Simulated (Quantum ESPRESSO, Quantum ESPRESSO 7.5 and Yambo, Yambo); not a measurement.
# A GW chain in Yambo: PbO2 (1T monolayer)

How does a plane-wave GW calculation on PbO2 (1T monolayer) run from the first input to the gap?

Program: Quantum ESPRESSO 7.5 and Yambo 5.3.0. Level of theory: PBE and many-body steps on it, plane waves. Results are calculated unless marked as measured.

**1. The structure**

The cell holds 3 atoms: 1 Pb and 2 O. Its edges and angles: a = 3.418 Å, b = 3.418 Å, c = 14.000 Å, α = 90.0°, β = 90.0°, γ = 120.0°. Vacuum lies along c.

The structure was relaxed with PBE. The runs that relaxed it are not among those shown. Spin-orbit coupling is left out unless a step names it.

**2. Ground state**

This step: Quantum ESPRESSO 7.5; DFT, PBE, plane waves, norm-conserving pseudopotentials.

The ground-state density comes first.

Input file pw.in:

```
&control
  calculation = 'scf'
  prefix = 'x'
  outdir = 'o'
  pseudo_dir = 'pseudo'
/
&system
  ibrav = 0
  nat = 3
  ntyp = 2
  ecutwfc = 72.0
  nbnd = 18
  force_symmorphic = .true.
/
&electrons
  conv_thr = 1e-10
  electron_maxstep = 80
  mixing_beta = 0.5
/
ATOMIC_SPECIES
  Pb 207.2 Pb.upf
  O 15.999 O.upf
CELL_PARAMETERS angstrom
  3.4177735465 -0.0000000001 0.0000000000
  -1.7088867731 2.9598787157 0.0000000000
  0.0000000000 0.0000000000 14.0000000000
ATOMIC_POSITIONS crystal
  Pb 0.0000000000 0.0000000000 0.5000000000
  O 0.3333333333 0.6666666667 0.5761569020
  O 0.6666666667 0.3333333333 0.4238430980
K_POINTS automatic
  12 12 1 0 0 0
```

Launch:

```bash
$ OMP_NUM_THREADS=1 mpirun -n 4 pw.x -nk 4 -in pw.in > pw.out
```

The log of the run:

```text
Program PWSCF v.7.5 starts

     This program is part of the open-source Quantum ESPRESSO suite
     for quantum simulation of materials; please cite
         "P. Giannozzi et al., J. Phys.:Condens. Matter 21 395502 (2009);
         "P. Giannozzi et al., J. Phys.:Condens. Matter 29 465901 (2017);
         "P. Giannozzi et al., J. Chem. Phys. 152 154105 (2020);
     in publications or presentations arising from this work. More details at
     Message from routine setup:
     using ibrav=0 with symmetry is DISCOURAGED, use correct ibrav instead

     G-vector sticks info

     bravais-lattice index     =            0
     lattice parameter (alat)  =       6.4587  a.u.
     unit-cell volume          =     955.7446 (a.u.)^3
     number of atoms/cell      =            3
     number of atomic types    =            2
     number of electrons       =        26.00
     number of Kohn-Sham states=           18
     kinetic-energy cutoff     =      72.0000  Ry
     charge density cutoff     =     288.0000  Ry
     scf convergence threshold =      1.0E-10
     mixing beta               =       0.5000
     number of iterations used =            8  plain     mixing
     Exchange-correlation= PBE
                           (   1   4   3   4   0   0   0)

     celldm(1)=   6.458656  celldm(2)=   0.000000  celldm(3)=   0.000000
     celldm(4)=   0.000000  celldm(5)=   0.000000  celldm(6)=   0.000000

     crystal axes: (cart. coord. in units of alat)
               a(1) = (   1.000000  -0.000000   0.000000 )
               a(2) = (  -0.500000   0.866025   0.000000 )
               a(3) = (   0.000000   0.000000   4.096234 )

     reciprocal axes: (cart. coord. in units 2 pi/alat)
               b(1) = (  1.000000  0.577350 -0.000000 )
               b(2) = (  0.000000  1.154701 -0.000000 )
               b(3) = ( -0.000000 -0.000000  0.244127 )
     Pseudo is Norm-conserving + core correction, Zval = 14.0
     Generated using ONCVPSP code by D. R. Hamann
     Using radial grid of 1678 points,  6 beta functions with:
     Pseudo is Norm-conserving + core correction, Zval =  6.0
     Generated using ONCVPSP code by D. R. Hamann
     Using radial grid of  936 points,  5 beta functions with:
     Pb               14.00   207.20000     Pb( 1.00)
     O                 6.00    15.99900     O ( 1.00)

     12 Sym. Ops., with inversion, found

   Cartesian axes

     site n.     atom                  positions (alat units)
         1        Pb     tau(   1) = (   0.0000000   0.0000000   2.0481170  )
         2        O      tau(   2) = (  -0.0000000   0.5773503   2.3600735  )
         3        O      tau(   3) = (   0.5000000   0.2886751   1.7361605  )

     number of k points=    19
                       cart. coord. in units 2pi/alat
        k(    1) = (   0.0000000   0.0000000   0.0000000), wk =   0.0138889
        k(    2) = (   0.0000000   0.0962250   0.0000000), wk =   0.0833333
        k(    3) = (   0.0000000   0.1924501   0.0000000), wk =   0.0833333
        k(    4) = (   0.0000000   0.2886751   0.0000000), wk =   0.0833333
        k(    5) = (   0.0000000   0.3849002   0.0000000), wk =   0.0833333
        k(    6) = (   0.0000000   0.4811252   0.0000000), wk =   0.0833333
        k(    7) = (  -0.0000000  -0.5773503   0.0000000), wk =   0.0416667
        k(    8) = (   0.0833333   0.1443376   0.0000000), wk =   0.0833333
        k(    9) = (   0.0833333   0.2405626   0.0000000), wk =   0.1666667
        k(   10) = (   0.0833333   0.3367877   0.0000000), wk =   0.1666667
     [... 7 further rows ...]
        k(   18) = (   0.2500000   0.5292377   0.0000000), wk =   0.1666667
        k(   19) = (   0.3333333   0.5773503   0.0000000), wk =   0.0277778

     Dense  grid:    78893 G-vectors     FFT dimensions: (  36,  36, 144)

     Initial potential from superposition of free atoms

     starting charge      25.9978, renormalised to      26.0000
     Starting wfcs are   17 randomized atomic wfcs +    1 random wfcs

     per-process dynamical memory:    64.9 Mb

     Self-consistent Calculation

     iteration #  1     ecut=    72.00 Ry     beta= 0.50

     total energy              =    -206.46017848 Ry
     estimated scf accuracy    <       0.76076412 Ry

     iteration #  2     ecut=    72.00 Ry     beta= 0.50

     total energy              =    -206.69454716 Ry
     estimated scf accuracy    <       0.27526928 Ry

     iteration #  3     ecut=    72.00 Ry     beta= 0.50

     total energy              =    -206.74061258 Ry
     estimated scf accuracy    <       0.00604163 Ry

     iteration #  4     ecut=    72.00 Ry     beta= 0.50

     total energy              =    -206.74135421 Ry
     estimated scf accuracy    <       0.00100947 Ry

     iteration #  5     ecut=    72.00 Ry     beta= 0.50

     total energy              =    -206.74151247 Ry
     estimated scf accuracy    <       0.00001365 Ry

     iteration #  6     ecut=    72.00 Ry     beta= 0.50

     total energy              =    -206.74151685 Ry
     estimated scf accuracy    <       0.00000285 Ry

     iteration #  7     ecut=    72.00 Ry     beta= 0.50

     total energy              =    -206.74151713 Ry
     estimated scf accuracy    <       0.00000022 Ry

     iteration #  8     ecut=    72.00 Ry     beta= 0.50

     total energy              =    -206.74151720 Ry
     estimated scf accuracy    <       0.00000003 Ry

     iteration #  9     ecut=    72.00 Ry     beta= 0.50

     total energy              =    -206.74151721 Ry
     estimated scf accuracy    <          3.7E-10 Ry

     iteration # 10     ecut=    72.00 Ry     beta= 0.50

     End of self-consistent calculation

          k = 0.0000 0.0000 0.0000 (  9869 PWs)   bands (ev):

   -20.8486 -19.0900 -18.4645 -18.4645 -18.1357 -18.1357 -18.1337  -7.8064
    -4.3964  -4.3964  -3.7563  -3.6263  -3.6263  -2.0222   1.8913   4.2647
     4.8814   5.9112

          k = 0.0000 0.0962 0.0000 (  9855 PWs)   bands (ev):

   -20.7844 -19.3698 -18.4416 -18.2843 -18.1388 -18.1294 -18.0021  -7.9626
    -4.5661  -4.5003  -3.9034  -3.6072  -3.5846  -1.7805   2.1235   4.3524
     5.0041   5.8760

          k = 0.0000 0.1925 0.0000 (  9873 PWs)   bands (ev):

   -20.6126 -19.7644 -18.3813 -18.2568 -18.1440 -18.1161 -17.5319  -8.3775
    -5.0256  -4.7688  -4.1064  -3.5650  -3.5370  -1.2368   2.6709   4.5642
     5.3708   5.6044

          k = 0.0000 0.2887 0.0000 (  9851 PWs)   bands (ev):

     [... further k-points ...]

     highest occupied, lowest unoccupied level (ev):    -3.2635   -2.0222

!    total energy              =    -206.74151721 Ry
     estimated scf accuracy    <          8.7E-12 Ry

     The total energy is the sum of the following terms:
     one-electron contribution =    -673.70777979 Ry
     hartree contribution      =     345.59085824 Ry
     xc contribution           =     -56.64077672 Ry
     ewald contribution        =     178.01618107 Ry

     convergence has been achieved in  10 iterations

     XML data file, charge density, pseudopotentials, collected wavefunctions

=------------------------------------------------------------------------------=
   JOB DONE.
=------------------------------------------------------------------------------=
```

Run time: 13 s. Hardware: 4 MPI ranks of Arm Neoverse V2, shared host; peak memory 0.44 GiB.

This step gave:

- total energy: -2812.8616 eV
- gap: 1.241 eV
- k of the valence top: 0.25, 0.25, 0
- k of the conduction bottom: 0, 0, 0
- least direct gap: 1.604 eV

The gap is indirect, with the least direct gap 0.36 eV higher.

**3. Bands along the symmetry lines**

The cheap functional maps the bands first; the places of the edges decide which points the dearer methods must see.

Input file pw.in:

```
&control
  calculation = 'bands'
  prefix = 'x'
  outdir = 'o'
  pseudo_dir = 'pseudo'
/
&system
  ibrav = 0
  nat = 3
  ntyp = 2
  ecutwfc = 72.0
  nbnd = 19
  force_symmorphic = .true.
/
&electrons
  conv_thr = 1e-9
  electron_maxstep = 80
  diago_full_acc = .true.
  diago_thr_init = 5e-6
/
ATOMIC_SPECIES
  Pb 207.2 Pb.upf
  O 15.999 O.upf
CELL_PARAMETERS angstrom
  3.4177735465 -0.0000000001 0.0000000000
  -1.7088867731 2.9598787157 0.0000000000
  0.0000000000 0.0000000000 14.0000000000
ATOMIC_POSITIONS crystal
  Pb 0.0000000000 0.0000000000 0.5000000000
  O 0.3333333333 0.6666666667 0.5761569020
  O 0.6666666667 0.3333333333 0.4238430980
K_POINTS crystal
  25
  0.00000000 0.00000000 0.00000000 1
  0.06250000 0.00000000 0.00000000 1
  0.12500000 0.00000000 0.00000000 1
  0.18750000 0.00000000 0.00000000 1
  0.25000000 0.00000000 0.00000000 1
  0.31250000 0.00000000 0.00000000 1
  0.37500000 0.00000000 0.00000000 1
  0.43750000 0.00000000 0.00000000 1
  0.50000000 0.00000000 0.00000000 1
  0.47916667 0.04166667 0.00000000 1
  0.45833333 0.08333333 0.00000000 1
  0.43750000 0.12500000 0.00000000 1
  0.41666666 0.16666666 0.00000000 1
  0.39583333 0.20833333 0.00000000 1
  0.37500000 0.25000000 0.00000000 1
  0.35416666 0.29166666 0.00000000 1
  0.33333333 0.33333333 0.00000000 1
  0.29166666 0.29166666 0.00000000 1
  0.25000000 0.25000000 0.00000000 1
  0.20833333 0.20833333 0.00000000 1
  0.16666666 0.16666666 0.00000000 1
  0.12500000 0.12500000 0.00000000 1
  0.08333333 0.08333333 0.00000000 1
  0.04166667 0.04166667 0.00000000 1
  0.00000000 0.00000000 0.00000000 1
```

The log of the run:

```text
[banner, memory and clock lines left out]
Program PWSCF v.7.5 starts

     Atomic positions and unit cell read from directory:
     o/x.save/

     Message from routine setup:
     using ibrav=0 with symmetry is DISCOURAGED, use correct ibrav instead

     G-vector sticks info

     bravais-lattice index     =            0
     lattice parameter (alat)  =       6.4587  a.u.
     unit-cell volume          =     955.7446 (a.u.)^3
     number of atoms/cell      =            3
     number of atomic types    =            2
     number of electrons       =        26.00
     number of Kohn-Sham states=           19
     kinetic-energy cutoff     =      72.0000  Ry
     charge density cutoff     =     288.0000  Ry
     Exchange-correlation= PBE
                           (   1   4   3   4   0   0   0)

     celldm(1)=   6.458656  celldm(2)=   0.000000  celldm(3)=   0.000000
     celldm(4)=   0.000000  celldm(5)=   0.000000  celldm(6)=   0.000000

     crystal axes: (cart. coord. in units of alat)
               a(1) = (   1.000000  -0.000000   0.000000 )
               a(2) = (  -0.500000   0.866025   0.000000 )
               a(3) = (   0.000000   0.000000   4.096234 )

     reciprocal axes: (cart. coord. in units 2 pi/alat)
               b(1) = (  1.000000  0.577350 -0.000000 )
               b(2) = (  0.000000  1.154701 -0.000000 )
               b(3) = ( -0.000000 -0.000000  0.244127 )
     Pseudo is Norm-conserving + core correction, Zval = 14.0
     Generated using ONCVPSP code by D. R. Hamann
     Using radial grid of 1678 points,  6 beta functions with:
     Pseudo is Norm-conserving + core correction, Zval =  6.0
     Generated using ONCVPSP code by D. R. Hamann
     Using radial grid of  936 points,  5 beta functions with:
     Pb               14.00   207.20000     Pb( 1.00)
     O                 6.00    15.99900     O ( 1.00)

     12 Sym. Ops., with inversion, found

   Cartesian axes

     site n.     atom                  positions (alat units)
         1        Pb     tau(   1) = (   0.0000000   0.0000000   2.0481170  )
         2        O      tau(   2) = (  -0.0000000   0.5773503   2.3600735  )
         3        O      tau(   3) = (   0.5000000   0.2886751   1.7361605  )

     number of k points=    25
                       cart. coord. in units 2pi/alat
        k(    1) = (   0.0000000   0.0000000   0.0000000), wk =   0.0800000
        k(    2) = (   0.0625000   0.0360844   0.0000000), wk =   0.0800000
        k(    3) = (   0.1250000   0.0721688   0.0000000), wk =   0.0800000
[...]
[... 13 further rows ...]
        k(   24) = (   0.0416667   0.0721688   0.0000000), wk =   0.0800000
        k(   25) = (   0.0000000   0.0000000   0.0000000), wk =   0.0800000

     Dense  grid:    78893 G-vectors     FFT dimensions: (  36,  36, 144)

     The potential is recalculated from file :
     o/x.save/charge-density

     Starting wfcs are   17 randomized atomic wfcs +    2 random wfcs

     Band Structure Calculation

     End of band structure calculation

          k = 0.0000 0.0000 0.0000 (  9869 PWs)   bands (ev):

   -20.8486 -19.0900 -18.4645 -18.4645 -18.1357 -18.1357 -18.1337  -7.8064
    -4.3964  -4.3964  -3.7563  -3.6263  -3.6263  -2.0222   1.8913   4.2647
     4.8814   5.9112   7.2299

          k = 0.0625 0.0361 0.0000 (  9855 PWs)   bands (ev):

   -20.8121 -19.2705 -18.4514 -18.3263 -18.1375 -18.1313 -18.0742  -7.8954
[...]
4.9504   5.8980   7.0246

          k = 0.1250 0.0722 0.0000 (  9875 PWs)   bands (ev):

[...]
5.1573   5.7678   6.7516

[...]
k = 0.0417 0.0722 0.0000 (  9851 PWs)   bands (ev):

[...]
4.9734   5.8898   6.9727

          k = 0.0000 0.0000 0.0000 (  9869 PWs)   bands (ev):

   -20.8486 -19.0900 -18.4645 -18.4645 -18.1357 -18.1357 -18.1337  -7.8064
    -4.3964  -4.3964  -3.7563  -3.6263  -3.6263  -2.0222   1.8913   4.2647
     4.8814   5.9113   7.2299

     XML data file, pseudopotentials, collected wavefunctions
```

Run time: 6.9 s. Hardware: 4 MPI ranks; peak memory 0.34 GiB; 27 s of CPU time.

This step gave:

* gap: 1.241 eV
* k of the valence top: 0.25, 0.25, 0
* k of the conduction bottom: 0, 0, 0
* least direct gap: 1.604 eV

The gap is 1.241 eV, as in the run before at this level.

Electronic bands along the path, in eV, zero at the top of the highest filled band:

```csv
point,band 10,band 11,band 12,band 13,band 14,band 15,band 16,band 17
Γ,-1.13,-0.49,-0.36,-0.36,1.24,5.15,7.53,8.14
halfway,-1.85,-0.97,-0.25,-0.20,2.58,6.43,8.01,8.89
M,-2.49,-1.07,-0.18,-0.03,3.16,6.69,9.22,10.88
halfway,-2.73,-1.51,-0.22,0.00,3.43,7.49,9.17,10.40
K,-2.90,-2.19,-0.09,-0.09,3.68,8.84,9.12,9.12
halfway,-2.04,-1.01,-0.40,-0.13,2.84,7.00,7.85,9.11
Γ,-1.13,-0.49,-0.36,-0.36,1.24,5.15,7.53,8.14
```

The electronic bands as a text plot (rows in eV, shown from -8.0 to 7.2 only):

```
    6.9 |              ++++++++++++                 +++
    6.3 |      ++++++++                                +++
    5.7 |    ++                                           +++
    5.0 |++++                                                ++++
    4.4 |
    3.7 |                          ++++++++++++++
    3.1 |            ++++++++++++++              ++++++
    2.5 |      ++++++                                  +++
    1.8 |    ++                                           +++
    1.2 |++++                                                ++++
    0.6 |
   -0.1 |********************************************************
   -0.7 |************                               *************
   -1.3 |*********   ***************          ******      *******
   -2.0 |      ********             **********      ******
   -2.6 |         *************************************
   -3.2 |              ******************  *********
   -3.9 |
   -4.5 |****                                                ****
   -5.1 |    *****                                     ******
   -5.8 |         *****                             ***
   -6.4 |              **********             ******
   -7.0 |                        *************
   -7.7 |
         Γ                   M           K                      Γ
```

[end of part 1 of 3]

[Paths, hosts, dates, memory and timing lines, banners, echoed tables and standing remarks are left out of the program output.]

[Logs are printed without paths, hosts, clocks, repeated set-up lines and the standing remarks that a program may print on its own settings, such as how far it seeks lower states.]

[Runs of the session that timed out or met a known fault of the program may be left out.]

[Hosts, paths, dates, database ids (printed as entryN), source tags and the programs' standing remarks are cut or masked in the printed files.]
